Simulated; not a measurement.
## A breaking trace: (SiH2)4 chain with methylene thiolate ends, between Au (111) faces with adatoms

When does the contact break, and what does it conduct before?

Main program and level: unnamed code; DFT PBE, plane waves, PAW; transmission of a junction between electrodes, in the first sound run; inputs show where later runs differ.

## (1) Starting point

The cell holds 67 atoms: 47 Au, 2 S, 2 C, 4 Si and 12 H. Cell: a = 8.825 Å, b = 8.825 Å, c = 26.986 Å, α = 90.0°, β = 90.0°, γ = 60.0°. Regions: lower lead, 28 atoms (28 Au); bridge, 20 atoms (2 S, 2 C, 4 Si and 12 H); upper lead, 19 atoms (19 Au). The structure is stacked along c, and the current runs across the ab planes.

## (2) Transmission, displacement 0 Å

The cell is now read as a scatterer between two semi-infinite leads, named by two sites one period apart. The scattering states in its self-consistent potential are matched to the leads' states at each energy. A mesh across the current samples the surface zone of the faces.

Input file input.yaml:

```yaml
crystal:
  lattice:
    - [8.8246926292, 0.0, 0.0]
    - [4.4123463146, 7.6424079975, 0.0]
    - [0.0, 0.0, 26.9856950113]
  atoms:
    - { symbol: Au, position: [0.833333333, 0.833333333, 0.0] }
    - { symbol: Au, position: [0.833333333, 0.166666667, 0.0] }
    - { symbol: Au, position: [0.833333333, 0.5, 0.0] }
    - { symbol: Au, position: [0.166666667, 0.833333333, 0.0] }
    - { symbol: Au, position: [0.166666667, 0.166666667, 0.0] }
    - { symbol: Au, position: [0.166666667, 0.5, 0.0] }
    - { symbol: Au, position: [0.5, 0.833333333, 0.0] }
    - { symbol: Au, position: [0.5, 0.166666667, 0.0] }
    - { symbol: Au, position: [0.5, 0.5, 0.0] }
    - { symbol: Au, position: [0.944444444, 0.944444444, 0.089001863] }
    - { symbol: Au, position: [0.944444444, 0.277777778, 0.089001863] }
    - { symbol: Au, position: [0.944444444, 0.611111111, 0.089001863] }
    - { symbol: Au, position: [0.277777778, 0.944444444, 0.089001863] }
    - { symbol: Au, position: [0.277777778, 0.277777778, 0.089001863] }
    - { symbol: Au, position: [0.277777778, 0.611111111, 0.089001863] }
    - { symbol: Au, position: [0.611111111, 0.944444444, 0.089001863] }
    - { symbol: Au, position: [0.611111111, 0.277777778, 0.089001863] }
    - { symbol: Au, position: [0.611111111, 0.611111111, 0.089001863] }
    - { symbol: Au, position: [0.055555556, 0.055555556, 0.178003725] }
    - { symbol: Au, position: [0.055555556, 0.388888889, 0.178003725] }
    - { symbol: Au, position: [0.055555556, 0.722222222, 0.178003725] }
    - { symbol: Au, position: [0.388888889, 0.055555556, 0.178003725] }
    - { symbol: Au, position: [0.388888889, 0.388888889, 0.178003725] }
    - { symbol: Au, position: [0.388888889, 0.722222222, 0.178003725] }
    - { symbol: Au, position: [0.722222222, 0.055555556, 0.178003725] }
    - { symbol: Au, position: [0.722222222, 0.388888889, 0.178003725] }
    - { symbol: Au, position: [0.722222222, 0.722222222, 0.178003725] }
    - { symbol: Au, position: [0.4942601381, 0.5037443081, 0.2594246027] }
    - { symbol: S, position: [0.9186136479, 0.0268742003, 0.2559155545] }
    - { symbol: C, position: [0.8889756284, 0.2009006711, 0.2998349921] }
    - { symbol: Si, position: [0.6828207378, 0.296009096, 0.3397137197] }
    - { symbol: Si, position: [0.7484841186, 0.361978271, 0.4202257814] }
    - { symbol: Si, position: [0.5973860901, 0.3550577878, 0.4921004621] }
    - { symbol: Si, position: [0.7217024506, 0.4200194843, 0.561241183] }
    - { symbol: C, position: [0.6864771822, 0.3582463055, 0.6264527232] }
    - { symbol: S, position: [0.4791326296, 0.5199952784, 0.6546302966] }
    - { symbol: H, position: [1.002774609, 0.1371961096, 0.3247525358] }
    - { symbol: H, position: [0.8964508575, 0.3059197324, 0.2802794578] }
    - { symbol: H, position: [0.6054198173, 0.1796443085, 0.3407688026] }
    - { symbol: H, position: [0.5276773201, 0.4888172744, 0.3245174357] }
    - { symbol: H, position: [0.7373395328, 0.5368459519, 0.415592067] }
    - { symbol: H, position: [0.9390911847, 0.2295987565, 0.4272203583] }
    - { symbol: H, position: [0.6232729099, 0.1741056281, 0.4958074018] }
    - { symbol: H, position: [0.4056122524, 0.4802556166, 0.486068451] }
    - { symbol: H, position: [0.9153894016, 0.3184494167, 0.551925307] }
    - { symbol: H, position: [0.6643873049, 0.6106540344, 0.55918267] }
    - { symbol: H, position: [0.6966512307, 0.2289187283, 0.6261119873] }
    - { symbol: H, position: [0.7969147914, 0.3467001214, 0.6482817067] }
    - { symbol: Au, position: [0.5112141362, 0.4946712451, 0.7394983647] }
    - { symbol: Au, position: [0.277777778, 0.277777778, 0.821996275] }
    - { symbol: Au, position: [0.277777778, 0.611111111, 0.821996275] }
    - { symbol: Au, position: [0.277777778, 0.944444444, 0.821996275] }
    - { symbol: Au, position: [0.611111111, 0.277777778, 0.821996275] }
    - { symbol: Au, position: [0.611111111, 0.611111111, 0.821996275] }
    - { symbol: Au, position: [0.611111111, 0.944444444, 0.821996275] }
    - { symbol: Au, position: [0.944444444, 0.277777778, 0.821996275] }
    - { symbol: Au, position: [0.944444444, 0.611111111, 0.821996275] }
    - { symbol: Au, position: [0.944444444, 0.944444444, 0.821996275] }
    - { symbol: Au, position: [0.388888889, 0.388888889, 0.910998137] }
    - { symbol: Au, position: [0.388888889, 0.722222222, 0.910998137] }
    - { symbol: Au, position: [0.388888889, 0.055555556, 0.910998137] }
    - { symbol: Au, position: [0.722222222, 0.388888889, 0.910998137] }
    - { symbol: Au, position: [0.722222222, 0.722222222, 0.910998137] }
    - { symbol: Au, position: [0.722222222, 0.055555556, 0.910998137] }
    - { symbol: Au, position: [0.055555556, 0.388888889, 0.910998137] }
    - { symbol: Au, position: [0.055555556, 0.722222222, 0.910998137] }
    - { symbol: Au, position: [0.055555556, 0.055555556, 0.910998137] }
kpoints:
  mp_grid: { grid: [4, 4, 1] }
scf:
  occupations: { method: fermi_dirac, width: 0.1 }
hamiltonian:
  xc: pbe
output:
  transmission:
    leads: [[58, 8]]
    e_range: [-0.42, 0.42]
    de: 0.035
    kmesh: [4, 4]
  write_potential: true
  write_density: true
  volumetric_format: npy
```

Started as:

```console
> dft run input.yaml --threads 16 --pin off --max-ram 61440MiB --backend cuda --events-out ev --progress --plain --runs-dir out --max-vram 78GiB
```

Numbers of over 12 decimals in the logs are rounded to 6 here.

The program printed:

```text
Engine: dft, aarch64-unknown-linux-gnu
Pseudopotentials: kind: paw
Pseudopotential: Au, paw, valence charge 19, recommended cutoff 420 eV (normal), Au.paw
Pseudopotential: S, paw, valence charge 6, recommended cutoff 420 eV (normal), S.paw
Pseudopotential: C, paw, valence charge 4, recommended cutoff 420 eV (normal), C.paw
Pseudopotential: Si, paw, valence charge 4, recommended cutoff 420 eV (normal), Si.paw
Pseudopotential: H, paw, valence charge 1, recommended cutoff 420 eV (normal), H.paw
Functional definition: PBE
  parameter kappa = 0.804
  parameter beta = 0.066725
  exchange = pbe_x(kappa = kappa, mu = beta*pi^2/3)
  correlation = pbe_c(beta = beta)
[...]
Crystal: 67 atoms, lattice volume = 1819.967 Å³
Basis set: ecut = 420 eV, 35593 PW (Γ)
Bands: 565, of which v1, the nominal top of the filled ones, is band 471 counted from 1 (470 counted from 0)
Symmetry: 1 space group operations
Space group: P1 (ITA 1), of the structure as read, at distance tolerance 1.2e-4 Å
k-points: 10 of 16 (time reversal used)
Non-local potential: Au, projectors of the file, l = 0: 3, l = 1: 2, l = 2: 2, l = 3: 1
Non-local potential: S, projectors of the file, l = 0: 2, l = 1: 2, l = 2: 2
Non-local potential: C, projectors of the file, l = 0: 2, l = 1: 2, l = 2: 1
Non-local potential: Si, projectors of the file, l = 0: 2, l = 1: 2, l = 2: 2
Non-local potential: H, projectors of the file, l = 0: 2, l = 1: 1
PAW form: soft (Blöchl's): semilocal exchange-correlation on the pseudo side does not see the compensation charge
PAW one-centre angular grid: Au, 590 points (default); XC on 64 Gauss nodes
PAW one-centre angular grid: S, 110 points (default); XC on 64 Gauss nodes
PAW one-centre angular grid: C, 110 points (default); XC on 64 Gauss nodes
PAW one-centre angular grid: Si, 110 points (default); XC on 64 Gauss nodes
PAW one-centre angular grid: H, 110 points (default); XC on 64 Gauss nodes
Initial density: superposition of atomic densities (neutral atoms: chi_scale 0, normalization atom), corrected by the library's trained network
Initial wavefunctions: pseudopotential atomic-orbital guess
[...]
Functional: x = pbe(κ = 0.804, μ = 0.219515), c = pbe(β = 0.066725)
SCF iter   1: F=—  HF=-623052.150699 eV  |F-HF|=—  |Δ(HF+E_count)|=         —  Δρ=4.17e-3  dr2=6.41e0  ethr=1.77e-3  ⟨swp⟩=6.0  Hψ=21800  notcnv=0  defer=129
preconditioner: auto → LDOS  [metal: Δε(μ)=0.024 eV  Ē_g=8.434 eV  σ=0.100 eV  W_gap=0.06  n_scr=434 (ndim 8)  ℏωp=20.7 eV  f_vac=0.398  D(μ)=19.45/eV (n_scr^D=64)  β→1.0]
SCF iter   2: F=—  HF=-623052.009798 eV  |F-HF|=—  |Δ(HF+E_count)|=   1.41e-1  Δρ=5.26e-3  dr2=3.47e0  ethr=6.81e-4  ⟨swp⟩=2.0  Hψ=6624  notcnv=0  defer=656
SCF iter   3: F=—  HF=-623051.875099 eV  |F-HF|=—  |Δ(HF+E_count)|=   1.35e-1  Δρ=8.62e-4  dr2=7.50e-2  ethr=3.69e-4  ⟨swp⟩=2.0  Hψ=5318  notcnv=0  defer=656
SCF iter   4: F=—  HF=-623051.869145 eV  |F-HF|=—  |Δ(HF+E_count)|=   5.95e-3  Δρ=6.13e-4  dr2=2.06e-2  ethr=7.98e-6  ⟨swp⟩=2.0  Hψ=9110  notcnv=0  defer=631
SCF iter   5: F=—  HF=-623051.873834 eV  |F-HF|=—  |Δ(HF+E_count)|=   4.69e-3  Δρ=1.35e-4  dr2=5.40e-4  ethr=2.19e-6  ⟨swp⟩=2.0  Hψ=7935  notcnv=0  defer=629
SCF iter   6: F=—  HF=-623051.861502 eV  |F-HF|=—  |Δ(HF+E_count)|=   1.23e-2  Δρ=6.75e-5  dr2=2.80e-4  ethr=5.74e-8  ⟨swp⟩=2.1  Hψ=7893  notcnv=0  defer=629
[...]
SCF iter   8: F=—  HF=-623051.879376 eV  |F-HF|=—  |Δ(HF+E_count)|=   1.77e-2  Δρ=9.46e-6  dr2=5.01e-6  ethr=6.05e-9  ⟨swp⟩=2.0  Hψ=7784  notcnv=0  defer=629
SCF iter   9: F=—  HF=-623051.879376 eV  |F-HF|=—  |Δ(HF+E_count)|=   4.59e-7  Δρ=2.63e-6  dr2=2.40e-7  ethr=5.33e-10  ⟨swp⟩=2.1  Hψ=7832  notcnv=0  defer=629
SCF iter  10: F=-623051.879376 eV  HF=-623051.879376 eV  |F-HF|=4.82e-8  |Δ(HF+E_count)|=   1.49e-8  Δρ=9.46e-7  dr2=5.33e-8  ethr=1.06e-11  ⟨swp⟩=13.6  Hψ=24036  notcnv=0
SCF 1 converged in 10 iterations: F = -623051.879376 eV  dr2 = 5.33e-8
  greatest PAW one-centre occupation: 1.000 electrons in one spin orbital (limit 2), on the Au atom at site 18 (counted from 0), in its partial waves of l = 0
transmission: 39 of 390 steps passed
transmission: 89 of 390 steps passed
transmission: 119 of 390 steps passed
[...]
SCF converged after 10 iterations
[...]
--- Transmission ---
  basis      : 595 plane waves across, 39 finite elements along
  points     : 10, standing for a mesh of 4 x 4
  on the GPU : 10 of these points
  filling    : by the input's occupations and mesh, since the crystals that have channels conduct as metals do. If one of these is a semiconductor, that mesh has misplaced its level
  energies   : 25 from -0.420000 to 0.420000 eV about the Fermi level, 0.035000 eV apart; the leads are filled to 0.000000 eV, and channels, transmission and decay are at 0.000000 eV
  crystal 0  : Au9, at the sites [58, 8], period 2.4018 Å, over 12.01 Å; its Hamiltonian steps by up to 60.4 meV: too much for a lead, lay more layers or, if its atoms are ordered, name the step of that order
    offset         : up to 0.0000 Å between an atom of the period and one for which it stands
    filled         : 38.4 meV under the level at which it is neutral
    channels       : 7.687500e0 a spin
    conductance    : 8.7794e14 S/m² at 300 K; may be off by some 0.0 % by where its bands' edges are placed, 11.9 % from the k-mesh, 0.0 % from the distance to neutral
  junction   : crystal 0 to crystal 0, 0.50 to 25.09 Å
    transmission   : 3.182888e-3 a spin
    conductance    : 3.8164e11 S/m² at 300 K (3.4720e11 on every other point, 3.7233e11 on every other energy)
    error estimate : 2.4 % from the energy spacing and 10.5 % from band edges of the leads and from resonances (wavevectors taken as independent; lower de), 19.8 % from the k-mesh, 147.3 % from the steps of its leads' Hamiltonians or their offsets (lay more layers), 6.6 % from the distance to neutral
    resistance     : 2.6191e0 Ω µm² beyond half of each lead's own
```

It took 2.7 min on 1 × NVIDIA GB200 with 16 threads of Arm Neoverse V2, shared host; peak memory 9.6 GiB.

This run has no spin polarisation although its electron count is odd.

This step gave:

```yaml
energy_at_zero_smearing: -623051.5786 eV
transmission_at_the_energy_nearest_the_fermi_level_one_spin: 0.003183
step_of_the_lead_s_hamiltonian: 60.4 meV
conductance_of_the_junction: 0.003322 G₀
conductance_of_the_bulk_lead_a_3x3_cell_mean_over_the_mesh: 7.642 G₀
channels_of_the_bulk_lead_one_spin_mean_over_the_mesh: 7.688
```

Table of transmission, one spin by energy, zero at the Fermi level:

energy (eV), transmission, one spin and a bar from the least value:
```
   -0.420     0.0151 ##############################
   -0.385     0.0132 ##########################
   -0.350     0.0109 ####################
   -0.315     0.0087 ###############
   -0.280     0.0072 ###########
   -0.245     0.0062 #########
   -0.210     0.0056 #######
   -0.175     0.0052 ######
   -0.140     0.0112 #####################
   -0.105     0.0043 ####
   -0.070     0.0037 ###
   -0.035     0.0034 ##
    0.000     0.0032 ##
    0.035     0.0030 #
    0.070     0.0029 #
    0.105     0.0031 #
    0.140     0.0027 
    0.175     0.0027 
    0.210     0.0026 
    0.245     0.0025 
    0.280     0.0027 
    0.315     0.0031 #
    0.350     0.0043 ####
    0.385     0.0074 ############
    0.420     0.0032 ##
```

Open channels of the lead, one spin against energy, zero at the Fermi level:

```
energy (eV)  open channels of the lead, one spin
     -0.420                                 5.81
     -0.385                                 6.56
     -0.350                                 6.56
     -0.315                                 6.56
     -0.280                                 6.62
     -0.245                                 7.69
     -0.210                                 7.69
     -0.175                                 7.44
     -0.140                                 7.69
     -0.105                                 7.69
     -0.070                                 7.56
     -0.035                                 7.69
      0.000                                 7.69
      0.035                                 7.69
      0.070                                 7.69
      0.105                                 7.56
      0.140                                 7.69
      0.175                                 7.69
      0.210                                 7.69
      0.245                                 7.31
      0.280                                 7.31
      0.315                                 7.31
      0.350                                 7.31
      0.385                                 7.31
      0.420                                 7.31
```

The planar mean of the electrostatic potential energy, less the Fermi level oscillates, so the rows of the table below give means over windows of 1 Å about each position, cut where the curve ends. Its maxima inside the range that stand out by 2 % of the span (Å: eV): 1.3: 0.864, 3.5: 0.807, 6.2: 2.38, 8.3: 2.46, 10.3: 3.75, 12.2: 3.67, 14.2: 3.78, 16.2: 4.32, 18.7: 4.81, 20.7: 3.26, 23.3: 0.949, 25.9: 0.830. Its minima: 2.5: -15.9, 4.8: -16.0, 7.0: 0.787, 9.0: 1.46, 11.4: 1.75, 13.4: 1.92, 15.0: 2.05, 17.3: 2.62, 20.0: 2.83, 22.2: -16, 24.6: -16.2.

Planar mean of the electrostatic potential energy, less the Fermi level against z; means over each step:

```
z (Å)  planar mean of the electrostatic potential energy, less the Fermi level (eV)
    0                                                                         -14.0
    1                                                                         -2.51
    2                                                                         -10.8
    3                                                                         -7.92
    4                                                                         -4.70
    5                                                                         -12.8
    6                                                                         0.418
    7                                                                          1.03
    8                                                                          2.12
    9                                                                          1.78
   10                                                                          3.30
   11                                                                          2.54
   12                                                                          3.06
   13                                                                          2.52
   14                                                                          3.28
   15                                                                          2.58
   16                                                                          3.90
   17                                                                          2.94
   18                                                                          3.66
   19                                                                          4.37
   20                                                                          2.99
   21                                                                          1.12
   22                                                                         -13.1
   23                                                                         -4.39
   24                                                                         -8.18
   25                                                                         -10.7
   26                                                                         -2.64
```

By hand: the program gives 3.8164 × 10^11 S/m² over the cell's cross-section of 67.44 Å² = 6.744 × 10^-19 m², so one cell conducts 2.574 × 10^-7 S. Divided by G0 = 2e²/h = 7.748 × 10^-5 S this is 0.00332 G0, a resistance of 3885 kΩ.

The conductance is 0.00332 G₀. This chain holds gauche bonds, so it is not the stretched conformer. The lead's Hamiltonian steps by 60.4 meV, which the program calls too much for a lead. The largest term of the program's error estimate is 147 %, from the steps of its leads' Hamiltonians or their offsets.

[end of part 1 of 4]

[Logs are printed without paths, hosts, clocks, repeated set-up lines and the standing remarks that a program may print on its own settings, such as how far it seeks lower states.]

[Hosts, paths, dates, database ids (printed as entryN), source tags and the programs' standing remarks are cut or masked in the printed files.]
